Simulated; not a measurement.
# HfSi (model cell, started as CsCl type): phonon inputs changed, part 2 of 2

Wanted: the effect of changed and faulty phonon settings on HfSi (model cell, started as CsCl type).

DFT LDA, scalar-relativistic, plane waves, PAW.

So far, highest frequency on the path or at a solved wavevector (cm⁻¹): step 3 (phonons on a q mesh) 250; step 4 (q mesh 2×2×2, other threshold) 247.

The structure was built from a prototype and need not be the compound's stable phase.

## 5. Test: Gaussian smearing 0.3 eV

The change under test: Gaussian smearing 0.3 eV. Smearing changes how the states near the Fermi level or the gap screen a displacement. Against the base run the input also has a 2×2×2 q mesh.

The input, input.yaml:

```yaml
crystal:
  lattice:
    - [3.2232760924, 0.0, 0.0]
    - [0.0, 3.2232760924, 0.0]
    - [0.0, 0.0, 3.2232760924]
  atoms:
    - { symbol: Hf, position: [0.0, 0.0, 0.0] }
    - { symbol: Si, position: [0.5, 0.5, 0.5] }
kpoints:
  mp_grid: { grid: [16, 16, 16] }
hamiltonian:
  xc: lda
scf:
  occupations: { method: gaussian, width: 0.3 }
output:
  eigenvalues: true
phonons:
  method: dfpt
  qmesh: [2, 2, 2]
  temperatures: { t_max: 1000, t_step: 50 }
  qpath:
    path:
      - [[0.0, 0.0, 0.0], [0.0, 0.5, 0.0], [0.5, 0.5, 0.0], [0.0, 0.0, 0.0], [0.5, 0.5, 0.5], [0.0, 0.5, 0.0]]
      - [[0.5, 0.5, 0.5], [0.5, 0.5, 0.0]]
    npoints: 10
```

On the command line:

```sh
> dft run input.yaml --threads 4 --pin off --max-ram 7168MiB --backend cpu --events-out ev --progress --plain --runs-dir out
```

Numbers of over 12 decimals in the logs are rounded to 6 here.

The program printed:

```text
[...]
Crystal: 2 atoms, lattice volume = 33.488 Å³
Basis set: ecut = 420 eV, 691 PW (Γ), exchange–correlation on 48×48×48 points (8 copies of the dense FFT grid, shifted against one another)
Bands: 19, of which v1, the nominal top of the filled ones, is band 15 counted from 1 (14 counted from 0)
Symmetry: 48 space group operations
k-points: 165 of 4096
[...]
SCF iter   1: F=—  HF=-16086.210138 eV  |F-HF|=—  |Δ(HF+E_count)|=         —  Δρ=7.24e-3  dr2=1.98e-2  ethr=1.77e-3  ⟨swp⟩=4.9  Hψ=12900  notcnv=0
[...]
SCF iter   8: F=-16086.205367 eV  HF=-16086.205367 eV  |F-HF|=1.82e-12  |Δ(HF+E_count)|=  2.11e-10  Δρ=1.91e-7  dr2=6.92e-12  ethr=1.00e-12  ⟨swp⟩=6.2  Hψ=16124  notcnv=0
[...]
SCF 1 converged in 8 iterations: F = -16086.205367 eV  dr2 = 6.92e-12
[...]
SCF iter   2: F=-16086.205367 eV  HF=-16086.205367 eV  |F-HF|=1.82e-12  |Δ(HF+E_count)|=   1.14e-9  Δρ=6.12e-8  dr2=4.20e-13  ethr=1.00e-12  ⟨swp⟩=6.3  Hψ=13898  notcnv=0
SCF 2 converged in 2 iterations: F = -16086.205367 eV  dr2 = 4.20e-13
[...]
SCF converged after 8 iterations
Free energy (F): -16086.205367 eV
[...]
Internal energy: -16086.103397 eV  (E = F + TS)
E sigma→0 (E₀):  -16086.154382 eV
Entropy (-TS):   -0.101970 eV (-50.985 meV/atom)
Fermi energy:    17.608679 eV
[...]
--- Band table (eV; the first three rows and the last of 165) ---
  k-point 0: bands = [... 11 lower, 6.2304, 15.5902, 15.5902, 19.7333, 19.7333, 19.7333, 21.3996, 21.3996]
  k-point 1: bands = [... 11 lower, 6.3013, 15.5320, 15.6288, 19.4926, 19.4926, 19.6020, 21.4222, 21.6599]
  k-point 2: bands = [... 11 lower, 6.5105, 15.2942, 15.7424, 19.0038, 19.0038, 19.4214, 21.4877, 22.2133]
  k-point 164: bands = [... 11 lower, 12.8163, 12.8163, 12.8163, 13.3350, 21.2455, 21.2455, 21.2455, 24.0848]
[...]
ASR residual: 6.762e-5 → 0.000e0 eV/Å²; symmetrization residual: 6.979e-7 eV/Å²
  ASR residual per site (eV/Å²): 6.76e-5 8.00e-6
  Γ frequencies (cm⁻¹): 0.00 0.00 0.00 229.91 229.91 229.91
--- Phonons (arbitrary-q DFPT): 4 irreducible q on the 2×2×2 mesh ---
[...]
interpolated dispersion: 62 rows × 6 modes
[...]
```

Run time: 1.8 min. Hardware: 4 threads of Arm Neoverse V2, shared host; peak memory 1.5 GiB; 6.7 min of CPU time.

Numbers from this step:

```
sum-rule residual before enforcement                    : 6.76e-5 eV/Å²
lowest frequency on the path                            : -75.35 cm⁻¹
highest frequency on the path or at a solved wavevector : 248.6 cm⁻¹
highest optical mode at the zone centre (no LO-TO term) : 229.9 cm⁻¹
lowest optical zone-centre mode                         : 229.9 cm⁻¹
lowest mode on the q mesh (acoustic modes at Γ apart)   : -73.81 cm⁻¹
```

Frequencies (cm⁻¹) solved at each irreducible wavevector; negative means imaginary. Frequencies by wavevector, by row:

```csv
q in reciprocal lattice units,star,mode 1,mode 2,mode 3,mode 4,mode 5,mode 6
0 0 0,1,0,0,0,229.9,229.9,229.9
0 0 -0.5,3,-54.3,-54.3,110.3,198.2,198.2,208.2
0 -0.5 -0.5,3,-73.8,-73.8,54.5,159.8,248.6,248.6
-0.5 -0.5 -0.5,1,102.6,102.6,102.6,170.7,170.7,170.7
```

Patterns of degenerate modes are one choice out of their space. Modes at Γ, with each element's share of the kinetic energy:

```csv
mode,frequency (cm⁻¹),symmetry,Hf %,Si %
1,0.0,acoustic,86,14
2,0.0,acoustic,86,14
3,0.0,acoustic,86,14
4,229.9,T1u,14,86
5,229.9,T1u,14,86
6,229.9,T1u,14,86
```

With Gaussian smearing 0.3 eV the modes at Γ move by up to 5.4 cm⁻¹.

## 6. Test: first element's mass doubled

The change under test: first element's mass doubled. Force constants stay, and frequencies scale with the masses. Against the base run the input also has a 2×2×2 q mesh.

input.yaml, as its differences from that of step 5:

```diff
@@ -13,3 +13,3 @@
 scf:
-  occupations: { method: gaussian, width: 0.3 }
+  occupations: { method: methfessel_paxton, width: 0.2 }
 output:
@@ -25 +25,2 @@
     npoints: 10
+  masses: [{ species: Hf, mass: 356.972 }]
```

The program printed:

```text
[...]
Crystal: 2 atoms, lattice volume = 33.488 Å³
Basis set: ecut = 420 eV, 691 PW (Γ), exchange–correlation on 48×48×48 points (8 copies of the dense FFT grid, shifted against one another)
Bands: 19, of which v1, the nominal top of the filled ones, is band 15 counted from 1 (14 counted from 0)
Symmetry: 48 space group operations
k-points: 165 of 4096
[...]
SCF iter   1: F=—  HF=-16086.157872 eV  |F-HF|=—  |Δ(HF+E_count)|=         —  Δρ=7.52e-3  dr2=2.16e-2  ethr=1.77e-3  ⟨swp⟩=4.9  Hψ=13126  notcnv=0
[...]
SCF iter   8: F=-16086.152702 eV  HF=-16086.152702 eV  |F-HF|=5.46e-12  |Δ(HF+E_count)|=  1.36e-10  S|Δr|=    0.00e0  Δρ=1.63e-7  dr2=5.43e-12  ethr=1.00e-12  ⟨swp⟩=4.4  Hψ=17026  notcnv=0
[...]
SCF 1 converged in 8 iterations: F = -16086.152702 eV  dr2 = 5.43e-12
[...]
SCF iter   2: F=-16086.152702 eV  HF=-16086.152702 eV  |F-HF|=5.46e-12  |Δ(HF+E_count)|=  8.20e-10  S|Δr|=    0.00e0  Δρ=5.69e-8  dr2=3.68e-13  ethr=1.00e-12  ⟨swp⟩=6.4  Hψ=14094  notcnv=0
SCF 2 converged in 2 iterations: F = -16086.152702 eV  dr2 = 3.68e-13
[...]
SCF converged after 8 iterations
[...]
Free energy (F): -16086.152702 eV
[...]
Internal energy: -16086.150960 eV  (E = F + TS)
E sigma→0 (E₀):  -16086.152267 eV
Entropy (-TS):   -0.001742 eV (-0.871 meV/atom)
Fermi energy:    17.583675 eV
[...]
--- Band table (eV; the first three rows and the last of 165) ---
  k-point 0: bands = [... 11 lower, 6.2285, 15.5915, 15.5915, 19.7303, 19.7303, 19.7303, 21.3995, 21.3995]
  k-point 1: bands = [... 11 lower, 6.2994, 15.5332, 15.6302, 19.4901, 19.4901, 19.5994, 21.4222, 21.6594]
  k-point 2: bands = [... 11 lower, 6.5086, 15.2948, 15.7438, 19.0018, 19.0018, 19.4196, 21.4877, 22.2123]
  k-point 164: bands = [... 11 lower, 12.8150, 12.8150, 12.8150, 13.3304, 21.2456, 21.2456, 21.2456, 24.0866]
[...]
ASR residual: 6.300e-5 → 0.000e0 eV/Å²; symmetrization residual: 7.709e-7 eV/Å²
  ASR residual per site (eV/Å²): 6.30e-5 9.51e-6
  Γ frequencies (cm⁻¹): 0.00 0.00 0.00 216.78 216.78 216.78
--- Phonons (arbitrary-q DFPT): 4 irreducible q on the 2×2×2 mesh ---
[...]
interpolated dispersion: 62 rows × 6 modes
[...]
```

Elapsed: 1.7 min, on 4 threads; peak memory 1.4 GiB; 6.5 min of CPU time.

This step gave:

| Item | Value |
| --- | --- |
| sum-rule residual before enforcement | 6.30e-5 eV/Å² |
| lowest frequency on the path | -68.77 cm⁻¹ |
| highest frequency on the path or at a solved wavevector | 226.8 cm⁻¹ |
| highest optical mode at the zone centre (no LO-TO term) | 216.8 cm⁻¹ |
| lowest optical zone-centre mode | 216.8 cm⁻¹ |
| lowest mode on the q mesh (acoustic modes at Γ apart) | -68.77 cm⁻¹ |

Frequencies (cm⁻¹) solved at each irreducible wavevector; negative means imaginary. Frequencies by wavevector, by row:

```
q in reciprocal lattice units  star  mode 1  mode 2  mode 3  mode 4  mode 5  mode 6
                        0 0 0     1       0       0       0   216.8   216.8   216.8
                     0 0 -0.5     3   -48.1   -48.1    75.2   195.7   195.7   212.4
                  0 -0.5 -0.5     3   -68.8   -68.8    22.5   147.6   226.8   226.8
               -0.5 -0.5 -0.5     1    69.5    69.5    69.5   152.1   152.1   152.1
```

With first element's mass doubled the modes at Γ move by up to 7.8 cm⁻¹.

## 7. What came out

```yaml
highest_optical_mode_at_the_zone_centre_no_lo_to_term_base: 225 cm⁻¹
lowest_optical_zone_centre_mode_base: 225 cm⁻¹
highest_optical_mode_at_the_zone_centre_no_lo_to_term_scf_threshold_1e_05_ev: 225 cm⁻¹
lowest_optical_zone_centre_mode_scf_threshold_1e_05_ev: 225 cm⁻¹
highest_optical_mode_at_the_zone_centre_no_lo_to_term_gaussian_smearing_0p3_ev: 230 cm⁻¹
lowest_optical_zone_centre_mode_gaussian_smearing_0p3_ev: 230 cm⁻¹
highest_optical_mode_at_the_zone_centre_no_lo_to_term_first_element_s_mass_doubled: 217 cm⁻¹
lowest_optical_zone_centre_mode_first_element_s_mass_doubled: 217 cm⁻¹
```

In words: Of the tests that ran, the largest move (7.8 cm⁻¹) comes with first element's mass doubled. With SCF threshold 1e-05 eV the modes at Γ move by less than 0.1 cm⁻¹. With Gaussian smearing 0.3 eV the modes at Γ move by up to 5.4 cm⁻¹. With first element's mass doubled the modes at Γ move by up to 7.8 cm⁻¹. The base run itself has imaginary modes: it ran to its end, but the structure is not a minimum. With no gap, or one that is small against the smearing, the frequencies hang on the k mesh and the smearing, most of all near Kohn anomalies. Spin-orbit coupling is left out, which can matter for the heavy elements here. The starting cell was built on a prototype and not taken from a measurement, so the phase need not exist. These are harmonic frequencies at zero temperature: anharmonic shifts, linewidths and thermal expansion are left out.

[Logs are printed without paths, hosts, clocks, repeated set-up lines and the standing remarks that a program may print on its own settings, such as how far it seeks lower states.]

[Hosts, paths, dates, database ids (printed as entryN), source tags and the programs' standing remarks are cut or masked in the printed files.]
